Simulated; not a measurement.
# LaLuN2 (built on the sites of a database entry of LaN): from the cell to its phonons, part 3 of 3

Wanted: phonon frequencies of LaLuN2 (built on the sites of a database entry of LaN) and what follows from them.

DFT PBEsol, scalar-relativistic, plane waves, PAW.

So far. Step 4 (Tight relaxation): The largest force component left is 0.65 meV/Å and the pressure is -0.005 GPa, within the tolerances set. The cell now holds 16.16 Å³/atom. Step 5 (Linear response at the zone centre): Before it was imposed, the acoustic sum rule was missed by 2.8e-5 eV/Å² and the charge sum rule by 0.0064 e. Small misses are needed for a sound result but don't prove that mesh and cutoff are converged. The relaxed cell has a = 4.271, c = 3.544 Å (conventional setting).

The structure was built from a prototype and need not be the compound's stable phase.

## Step 6: The dispersion

Stability and thermal properties need the whole zone. Linear response on a 2×2×2 q mesh gives force constants as far as a supercell of that size would, and the tensors from the zone-centre run are typed in so that the long-range dipole term is interpolated apart.

The input, input.yaml:

```yaml
crystal:
  lattice:
    - [4.2711669092, 0.0, 0.0]
    - [0.0, 4.2711669092, 0.0]
    - [0.0, 0.0, 3.5439062354]
  atoms:
    - { symbol: Lu, position: [0.5, 0.0, 0.2184019494] }
    - { symbol: La, position: [0.0, 0.5, 0.715326591] }
    - { symbol: "N", position: [0.5, 0.5, 0.0331357298] }
    - { symbol: "N", position: [0.0, 0.0, 0.0331357298] }
kpoints:
  mp_grid: { grid: [8, 8, 8] }
hamiltonian:
  xc: pbesol
scf:
  occupations: { method: fixed }
output:
  eigenvalues: true
phonons:
  method: dfpt
  qmesh: [2, 2, 2]
  temperatures: { t_max: 1000, t_step: 50 }
  qpath:
    path:
      - [[0.0, 0.0, 0.0], [0.0, 0.5, 0.0], [0.5, 0.5, 0.0], [0.0, 0.0, 0.0], [0.0, 0.0, 0.5], [0.0, 0.5, 0.5], [0.5, 0.5, 0.5], [0.0, 0.0, 0.5]]
      - [[0.0, 0.5, 0.0], [0.0, 0.5, 0.5]]
      - [[0.5, 0.5, 0.0], [0.5, 0.5, 0.5]]
    npoints: 10
  non_analytic_term:
    high_frequency_dielectric_tensor: [[14.0193, 0.0, 0.0], [0.0, 14.0193, 0.0], [0.0, 0.0, 8.0407]]
    born_effective_charges:
      - { species: Lu, tensor: [[5.029, 0.0, 0.0], [0.0, 5.029, 0.0], [0.0, 0.0, 1.6252]] }
      - { species: La, tensor: [[4.2884, 0.0, 0.0], [0.0, 4.2884, 0.0], [0.0, 0.0, 2.9649]] }
      - { species: "N", tensor: [[-4.613, 0.0, 0.0], [0.0, -4.7044, 0.0], [0.0, 0.0, -2.295]] }
      - { species: "N", tensor: [[-4.7044, 0.0, 0.0], [0.0, -4.613, 0.0], [0.0, 0.0, -2.295]] }
    source: "zone-centre run at this cell"
```

The run is started by

```sh
$ dft run input.yaml --threads 8 --pin off --max-ram 14336MiB --backend cpu --events-out ev --progress --plain --runs-dir out
```

Numbers of over 12 decimals in the logs are rounded to 6 here.

Output:

```text
Warning: phonons: the dynamical matrix that this run interpolates holds no multipole term above the dipole-dipole one, and a site of this crystal is no centre of inversion, so its interpolated transverse optical and acoustic branches and sound speeds can stay off near Gamma, and the density of states and the thermodynamics with them. What a run solves at a wave vector of phonons.qpoints, Gamma apart, where the deck admits one, is free of this, and under fd what a larger phonons.supercell samples
[...]
Crystal: 4 atoms, lattice volume = 64.651 Å³
Basis set: ecut = 420 eV, 1259 PW (Γ), exchange–correlation on 60×60×48 points (8 copies of the dense FFT grid, shifted against one another)
Bands: 28, of which v1, the nominal top of the filled ones, is band 23 counted from 1 (22 counted from 0)
Symmetry: 8 space group operations
k-points: 75 of 512 (time reversal used)
[...]
SCF iter   1: F=—  HF=-21534.873857 eV  |F-HF|=—  |Δ(HF+E_count)|=         —  Δρ=1.24e-2  dr2=1.02e-1  ethr=1.77e-3  ⟨swp⟩=5.4  Hψ=9000  notcnv=0  defer=143
[...]
SCF iter  11: F=-21534.850147 eV  HF=-21534.850147 eV  |F-HF|=7.28e-12  |Δ(HF+E_count)|=  7.28e-12  Δρ=1.48e-7  dr2=8.97e-12  ethr=1.00e-12  ⟨swp⟩=16.8  Hψ=18008  notcnv=0
SCF 1 converged in 11 iterations: F = -21534.850147 eV  dr2 = 8.97e-12
[...]
NSCF: frozen V_eff on 75 k-points
[...]
DFPT response loops at q = (0, 0, 0) (fractional): preconditioner auto → Resta (q_TF=auto, 2.578 Å⁻¹)  ε∞=10.3 (no band partly filled); β = 1.00, the filter's whole step (`scf.mixing.beta` (0.50) is not read by the response loops at its default; to damp them type it under 1.00, their step now; it binds the ground state too); Broyden in place of MSR1
[...]
SCF converged after 11 iterations
Free energy (F): -21534.850147 eV
[...]
Internal energy: -21534.850147 eV  (E = F + TS)
E sigma→0 (E₀):  -21534.850147 eV
Fermi energy:    13.669528 eV
[...]
--- Band table (eV; the first three rows and the last of 75) ---
  k-point 0: bands = [... 19 lower, 11.9860, 12.5523, 13.5394, 13.5394, 14.2300, 15.4067, 16.8628, 17.1509, ... 1 higher]
  k-point 1: bands = [... 19 lower, 11.8398, 12.1824, 13.3676, 13.3676, 14.5221, 15.5295, 17.0587, 17.3676, ... 1 higher]
  k-point 2: bands = [... 19 lower, 11.4834, 11.4834, 13.0345, 13.0345, 15.4685, 15.8658, 17.6067, 17.6667, ... 1 higher]
  k-point 74: bands = [... 19 lower, 11.9674, 12.0329, 12.0501, 12.7120, 14.6923, 17.1191, 17.1191, 17.5205, ... 1 higher]
--- Phonons (Γ-DFPT): 7 representative perturbations + reference (Σ response iterations 24) ---
  ASR residual: 5.475e-5 → 0.000e0 eV/Å²; symmetrization residual: 1.010e-6 eV/Å²
  ASR residual per site (eV/Å²): 5.48e-5 2.76e-5 2.59e-5 2.59e-5
[...]
--- Phonons (arbitrary-q DFPT): 6 irreducible q on the 2×2×2 mesh ---
  q = [0.0000, 0.0000, 0.0000] (star 1, of the zone-centre solve; hermiticity 1.95e-7, symmetrization 1.93e-12): -0.00 -0.00 0.00 146.07 159.76 159.76 195.18 322.06 322.06 346.92 494.83 494.83
  q = [0.0000, 0.0000, -0.5000] (star 1, 7 solved perturbations in 775 linear systems a pass and spin channel, the states on 125 of 512 k-point pairs; hermiticity 4.69e-4, symmetrization 4.25e-5): 57.68 57.68 97.19 123.69 123.69 187.26 318.70 347.47 347.47 477.88 495.98 495.98
  q = [0.0000, -0.5000, 0.0000] (star 2, 12 solved perturbations on 125 of 512 k-point pairs; hermiticity 1.33e-7, symmetrization 1.25e-13): 24.42 39.80 116.27 128.14 151.01 154.64 243.89 280.35 397.75 450.14 526.73 587.24
[...]
sum rule: each row above includes the acoustic sum rule's correction from the zone centre's row sums; it moved no ω² by more than (0.71 cm⁻¹)²
  mesh force constants: q→R imaginary residual 0.00e0; ASR residual 5.475e-5 → 0.000e0 eV/Å²; symmetrization residual 1.066e-14 eV/Å²
  interpolated dispersion: 94 rows × 12 modes
  density of states and harmonic sums: on the 16×16×18 q-mesh, interpolated from the force constants of a 2×2×2 supercell (with the dipole–dipole term of supplied tensors)
  largest difference from the sums on the solved wave vectors: F 4.84e-2 eV, S 7.15e-5 and C_V 2.25e-5 eV/K
  zero-point energy: 0.197576 eV/cell   skipped modes (ω ≤ 0): 179, of them read as no rigid motion or as one in doubt: 176 (3.598e-1 modes/cell left out, lowest -81.83 cm⁻¹)   left out of the sums: 3.00e-2 of the cell's modes: C_V's classical limit lies that fraction below 3 k_B per atom; for a crystal, a wire or a layer, F and S can be off by more, and a phonons.interpolated_qmesh denser along its periods is the remedy for the sampling
```

Run time: 2.6 min. Hardware: 8 threads of Intel Xeon Platinum 8259CL at 2.50GHz (Skylake/Cascade Lake), shared host; peak memory 1.2 GiB.

This step gave:

| Quantity | Value |
| --- | --- |
| sum-rule residual before enforcement | 5.48e-5 eV/Å² |
| lowest frequency on the path | -81.83 cm⁻¹ |
| highest frequency on the path or at a solved wavevector | 628.2 cm⁻¹ |
| lowest mode on the q mesh (acoustic modes at Γ apart) | -81.83 cm⁻¹ |

Frequencies (cm⁻¹) solved at each irreducible wavevector; negative means imaginary. Frequencies by wavevector, by row:

| q in reciprocal lattice units | star | mode 1 | mode 2 | mode 3 | mode 4 | mode 10 | mode 11 | mode 12 |
| --- | --- | --- | --- | --- | --- | --- | --- | --- |
| 0 0 0 | 1 | 0 | 0 | 0 | 146.1 | 346.9 | 494.8 | 494.8 |
| 0 0 -0.5 | 1 | 57.7 | 57.7 | 97.2 | 123.7 | 477.9 | 496 | 496 |
| 0 -0.5 0 | 2 | 24.4 | 39.8 | 116.3 | 128.1 | 450.1 | 526.7 | 587.2 |
| 0 -0.5 -0.5 | 2 | 84.4 | 93.1 | 106.5 | 112.6 | 445.6 | 469.1 | 569.7 |
| -0.5 -0.5 0 | 1 | -81.8 | -81.8 | 105 | 118.5 | 415.9 | 585.6 | 627.9 |
| -0.5 -0.5 -0.5 | 1 | 127.5 | 127.5 | 148.5 | 162.9 | 408.1 | 536 | 628.2 |

Interpolated from a 2×2×2 q mesh, rough between the solved points, with the LO-TO term (at Γ the limit along the path; where Γ stands inside the path, tables give the limit on arrival). The phonon branches at the labelled points (cm⁻¹):

| point | branch 1 | branch 2 | branch 3 | branch 4 | branch 9 | branch 10 | branch 11 | branch 12 |
| --- | --- | --- | --- | --- | --- | --- | --- | --- |
| Γ | 0 | 0 | 0 | 146 | 347 | 479 | 495 | 550 |
| halfway | -16 | 56 | 73 | 143 | 353 | 479 | 504 | 569 |
| X | 24 | 40 | 116 | 128 | 398 | 450 | 527 | 587 |
| halfway | -62 | -59 | 106 | 118 | 364 | 433 | 561 | 608 |
| M | -82 | -82 | 105 | 118 | 342 | 416 | 586 | 628 |
| halfway | -64 | -34 | 116 | 128 | 350 | 458 | 537 | 591 |
| Γ | 0 | 0 | 0 | 146 | 347 | 479 | 495 | 550 |
| halfway | 33 | 33 | 70 | 144 | 335 | 462 | 495 | 495 |
| Z | 58 | 58 | 97 | 124 | 348 | 478 | 496 | 496 |
| halfway | 83 | 83 | 89 | 121 | 423 | 435 | 480 | 529 |
| R | 84 | 93 | 106 | 113 | 418 | 446 | 469 | 570 |
| halfway | 106 | 112 | 127 | 134 | 360 | 428 | 514 | 600 |
| A | 128 | 128 | 148 | 163 | 318 | 408 | 536 | 628 |
| halfway | 91 | 101 | 107 | 143 | 389 | 453 | 486 | 565 |
| Z | 58 | 58 | 97 | 124 | 348 | 478 | 496 | 496 |
| jump to X | 24 | 40 | 116 | 128 | 398 | 450 | 527 | 587 |
| halfway | 65 | 80 | 112 | 120 | 408 | 448 | 498 | 578 |
| R | 84 | 93 | 106 | 113 | 418 | 446 | 469 | 570 |
| jump to M | -82 | -82 | 105 | 118 | 342 | 416 | 586 | 628 |
| halfway | 73 | 73 | 128 | 152 | 330 | 412 | 561 | 628 |
| A | 128 | 128 | 148 | 163 | 318 | 408 | 536 | 628 |

The phonon density of states has structure finer than the step of the table below, so its rows give means over 25 cm⁻¹, whole bins alone (the curve runs from -85 to 625 cm⁻¹). Peaks (cm⁻¹: height): 85.0: 0.0383, 185.0: 0.0488, 355.0: 0.0332, 455.0: 0.0232.

Tetrahedra on a 16×16×18 mesh, mean over bins of 10 cm-1. Interpolated from a 2×2×2 q mesh, rough between the solved points. The phonon density of states by wavenumber; means over each step:

| wavenumber (cm⁻¹) | phonon density of states (1/cm⁻¹/cell) |
| --- | --- |
| -50 | 0.00466 |
| -25 | 0.00484 |
| 0 | 0.00518 |
| 25 | 0.00837 |
| 50 | 0.0164 |
| 75 | 0.0289 |
| 100 | 0.0332 |
| 125 | 0.0369 |
| 150 | 0.0417 |
| 175 | 0.0463 |
| 200 | 0.0131 |
| 225 | 0.00866 |
| 250 | 0.0112 |
| 275 | 0.0135 |
| 300 | 0.0159 |
| 325 | 0.0149 |
| 350 | 0.0264 |
| 375 | 0.0183 |
| 400 | 0.00914 |
| 425 | 0.0106 |
| 450 | 0.0194 |
| 475 | 0.0184 |
| 500 | 0.0152 |
| 525 | 0.0145 |
| 550 | 0.0127 |
| 575 | 0.0145 |
| 600 | 0.0102 |

The partial phonon density of states has structure finer than the step of the table below, so its rows give means over 25 cm⁻¹, whole bins alone (the curve runs from -91.6 to 656 cm⁻¹). Peaks (cm⁻¹: height): La 87.0: 0.0144, 143.4: 0.0259; Lu 110.5: 0.0268, 171.6: 0.0226; N 354.9: 0.0289, 453.6: 0.0210.

Phonopy on the run's constants, 13x13x17 mesh, Gaussian sigma 5.3 cm-1. Interpolated from a 2×2×2 q mesh, rough between the solved points. The partial phonon density of states by wavenumber; means over each step; values in 1/cm⁻¹/cell:

| wavenumber (cm⁻¹) | La | Lu | N |
| --- | --- | --- | --- |
| -75 | 0.00105 | 9.0e-4 | 6.1e-4 |
| -50 | 0.00225 | 0.00209 | 0.00104 |
| -25 | 0.00204 | 0.00216 | 7.4e-4 |
| 0 | 0.00105 | 0.00132 | 3.4e-4 |
| 25 | 0.00404 | 0.00451 | 0.00121 |
| 50 | 0.00665 | 0.00793 | 0.00160 |
| 75 | 0.0118 | 0.0156 | 0.00184 |
| 100 | 0.0110 | 0.0211 | 0.00109 |
| 125 | 0.0184 | 0.0178 | 5.8e-4 |
| 150 | 0.0244 | 0.0164 | 8.1e-4 |
| 175 | 0.0234 | 0.0210 | 0.00197 |
| 200 | 0.00491 | 0.00544 | 0.00280 |
| 225 | 0.00214 | 2.9e-4 | 0.00641 |
| 250 | 0.00181 | 3.6e-4 | 0.00899 |
| 275 | 0.00109 | 3.1e-4 | 0.0120 |
| 300 | 8.1e-4 | 3.8e-4 | 0.0146 |
| 325 | 6.2e-4 | 3.9e-4 | 0.0139 |
| 350 | 7.8e-4 | 5.1e-4 | 0.0252 |
| 375 | 4.9e-4 | 2.9e-4 | 0.0172 |
| 400 | 2.2e-4 | 1.1e-4 | 0.00879 |
| 425 | 6.5e-5 | 6.3e-5 | 0.0108 |
| 450 | 1.8e-4 | 2.2e-4 | 0.0189 |
| 475 | 1.8e-4 | 1.7e-4 | 0.0182 |
| 500 | 1.3e-4 | 1.2e-4 | 0.0148 |
| 525 | 1.5e-4 | 1.3e-4 | 0.0141 |
| 550 | 1.4e-4 | 1.2e-4 | 0.0124 |
| 575 | 1.5e-4 | 1.3e-4 | 0.0143 |
| 600 | 6.3e-5 | 8.5e-5 | 0.0100 |
| 625 | 6.5e-6 | 3.2e-5 | 0.00464 |

Symmetry leaves 6 wavevectors to solve. The lowest mode among them, the acoustic zeros apart, lies at q = (-0.5, -0.5, 0) and is imaginary, 81.8i cm⁻¹, so the energy falls along it.

## Step 7: Another isotope

An isotope changes the mass and not the force constants, so no new electronic calculation is needed; the shifts show which modes move this element.

The same force constants with the mass of N changed from 14.007 to 15.000 u (phonopy, no LO-TO term). Both lists are sorted by frequency; levels can cross, so a row need not hold one and the same mode. Modes under 3 cm⁻¹ are left out. Isotope shifts, by row, the first 40 of 45 rows:

| q | rank | natural mass (cm⁻¹) | changed mass (cm⁻¹) |
| --- | --- | --- | --- |
| 0 0 0 | 4 | 146.1 | 146.1 |
| 0 0 0 | 5 | 159.8 | 159.8 |
| 0 0 0 | 6 | 159.8 | 159.8 |
| 0 0 0 | 7 | 195.2 | 188.6 |
| 0 0 0 | 8 | 322.1 | 312.1 |
| 0 0 0 | 9 | 322.1 | 312.1 |
| 0 0 0 | 10 | 346.9 | 336.2 |
| 0 0 0 | 11 | 494.8 | 478.2 |
| 0 0 0 | 12 | 494.8 | 478.2 |
| 0 0 -0.5 | 1 | 57.68 | 57.49 |
| 0 0 -0.5 | 2 | 57.68 | 57.49 |
| 0 0 -0.5 | 3 | 97.19 | 96.97 |
| 0 0 -0.5 | 4 | 123.7 | 123.7 |
| 0 0 -0.5 | 5 | 123.7 | 123.7 |
| 0 0 -0.5 | 6 | 187.3 | 187.2 |
| 0 0 -0.5 | 7 | 318.7 | 308 |
| 0 0 -0.5 | 8 | 347.5 | 336.9 |
| 0 0 -0.5 | 9 | 347.5 | 336.9 |
| 0 0 -0.5 | 10 | 477.9 | 463 |
| 0 0 -0.5 | 11 | 496 | 479.4 |
| 0 0 -0.5 | 12 | 496 | 479.4 |
| 0 -0.5 0 | 1 | 24.42 | 24.27 |
| 0 -0.5 0 | 2 | 39.8 | 39.47 |
| 0 -0.5 0 | 3 | 116.3 | 116.2 |
| 0 -0.5 0 | 4 | 128.1 | 128.1 |
| 0 -0.5 0 | 5 | 151 | 150.7 |
| 0 -0.5 0 | 6 | 154.6 | 154.6 |
| 0 -0.5 0 | 7 | 243.9 | 237.6 |
| 0 -0.5 0 | 8 | 280.4 | 272.9 |
| 0 -0.5 0 | 9 | 397.8 | 384.5 |
| 0 -0.5 0 | 10 | 450.1 | 435.2 |
| 0 -0.5 0 | 11 | 526.7 | 509.5 |
| 0 -0.5 0 | 12 | 587.2 | 567.9 |
| 0 -0.5 -0.5 | 1 | 84.41 | 84.31 |
| 0 -0.5 -0.5 | 2 | 93.1 | 92.98 |
| 0 -0.5 -0.5 | 3 | 106.5 | 106.4 |
| 0 -0.5 -0.5 | 4 | 112.6 | 112.5 |
| 0 -0.5 -0.5 | 5 | 174.6 | 174.5 |
| 0 -0.5 -0.5 | 6 | 187 | 186.6 |
| 0 -0.5 -0.5 | 7 | 341 | 330.2 |

A mode of this element alone would shift by -3.37 %. The highest zone-centre frequency without the field goes from 494.8 to 478.2 cm⁻¹ (-3.4 %). The product of the frequency ratios over all optical modes at Γ is 0.821; the product rule, (m/m′)^(3k/2) (M′/M)^(3/2) with k = 2 such atoms and M the mass of the cell, gives 0.821.

## Step 8: What came out

| Quantity | Value |
| --- | --- |
| space group after relaxation (within 0.01 Å) | P4mm |
| volume per atom | 16.2 Å³ |
| gap on the k-mesh | 0.560 eV |
| highest optical mode at the zone centre (no LO-TO term) | 495 cm⁻¹ |
| top of the zone-centre spectrum with the field | 550 cm⁻¹ |
| lowest optical zone-centre mode | 146 cm⁻¹ |
| mean high-frequency dielectric constant | 12.0 |
| mean static dielectric constant | 30.0 |
| largest Born charge (third of the trace) | 3.89 e |
| lowest mode on the q mesh (acoustic modes at Γ apart) | -81.8 cm⁻¹ |
| highest frequency on the path or at a solved wavevector | 628 cm⁻¹ |
| imaginary modes on the 2×2×2 q mesh | yes |

In words: Modes are clearly imaginary (beyond 10i cm⁻¹) at 1 of the 6 irreducible wavevectors, most at q = (-0.5, -0.5, 0) (81.8i cm⁻¹), so this structure is not a minimum of the energy. Without the field, the optical modes at Γ span 146 to 495 cm⁻¹. The highest mode in this list at Γ, 494.8 cm⁻¹, is mostly motion of N (100 % of the kinetic energy). With the macroscopic field of the longitudinal modes the top of the zone-centre spectrum lies at 550 cm⁻¹, against 495 cm⁻¹ without it. Lattice motion raises the mean dielectric constant from 12.03 to 30.00. The strongest infrared line is at 322 cm⁻¹. Averaged over orientations, the strongest Raman line at 532 nm and 300 K is at 347 cm⁻¹, among the modes without the field; their longitudinal partners can be Raman active too. The tensors are the static, non-resonant ones, while 532 nm light (2.33 eV) lies above the computed gap. With the field response the log warns that the k mesh is coarse for the force constants too, so the frequencies may not be converged. The q mesh stands for a supercell only 7.1 Å across, so branches between the solved wavevectors are rough. The program warns that the interpolation holds no quadrupole term, so branches close to Γ can be off in this crystal. Spin-orbit coupling is left out, which can matter for the heavy elements here. The starting cell was built on a prototype and not taken from a measurement, so the phase need not exist. These are harmonic frequencies at zero temperature: anharmonic shifts, linewidths and thermal expansion are left out.

[Logs are printed without paths, hosts, clocks, repeated set-up lines and the standing remarks that a program may print on its own settings, such as how far it seeks lower states.]

[Hosts, paths, dates, database ids (printed as entryN), source tags and the programs' standing remarks are cut or masked in the printed files.]
